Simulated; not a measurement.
Entries from a set of simulations; values are calculated unless marked as measured.

```cif
data_labesi3
_symmetry_space_group_name_H-M 'I4mm'
_symmetry_Int_Tables_number 107
_cell_length_a 4.4043
_cell_length_b 4.4043
_cell_length_c 9.0322
_cell_angle_alpha 90.000
_cell_angle_beta 90.000
_cell_angle_gamma 90.000
_cell_volume 175.21
loop_
_atom_site_label
_atom_site_type_symbol
_atom_site_symmetry_multiplicity
_atom_site_Wyckoff_symbol
_atom_site_fract_x
_atom_site_fract_y
_atom_site_fract_z
_atom_site_occupancy
La1 La 2 a 0.00000 0.00000 0.01998 1
Si1 Si 4 b 0.00000 0.50000 0.27022 1
Si2 Si 2 a 0.00000 0.00000 0.39660 1
Be1 Be 2 a 0.50000 0.50000 0.16139 1
_calc_subject 'LaBeSi3: relaxing a made-up structure'
_calc_method 'DFT, r2SCAN, plane-wave PAW, files of the set soft_1, scalar-relativistic, no spin, cell and ions relaxed at zero pressure; PAW set soft_1'
_calc_program 'unnamed code'
_calc_settings 'cutoff 500 eV, 9×9×9 k-mesh, Fermi-Dirac occupations, smearing width 0.05 eV, PAW set soft 1'
_calc_cost '1 run, 43 s in all on 4 threads of Arm Neoverse V2, shared host (the runs of this entry)'
_calc_notes 'Spin-orbit coupling is left out, which can matter for elements this heavy.'
_calc_space_group_relaxed 'I4mm'
_calc_conventional_cell 'a = 4.404, b = 4.404, c = 9.032 Å; α = 90.0°, β = 90.0°, γ = 90.0°'
_calc_volume_per_atom '17.52 Å³ (guess 16.67)'
```

[Logs are printed without paths, hosts, clocks, repeated set-up lines and the standing remarks that a program may print on its own settings, such as how far it seeks lower states.]

[Hosts, paths, dates, database ids (printed as entryN), source tags and the programs' standing remarks are cut or masked in the printed files.]
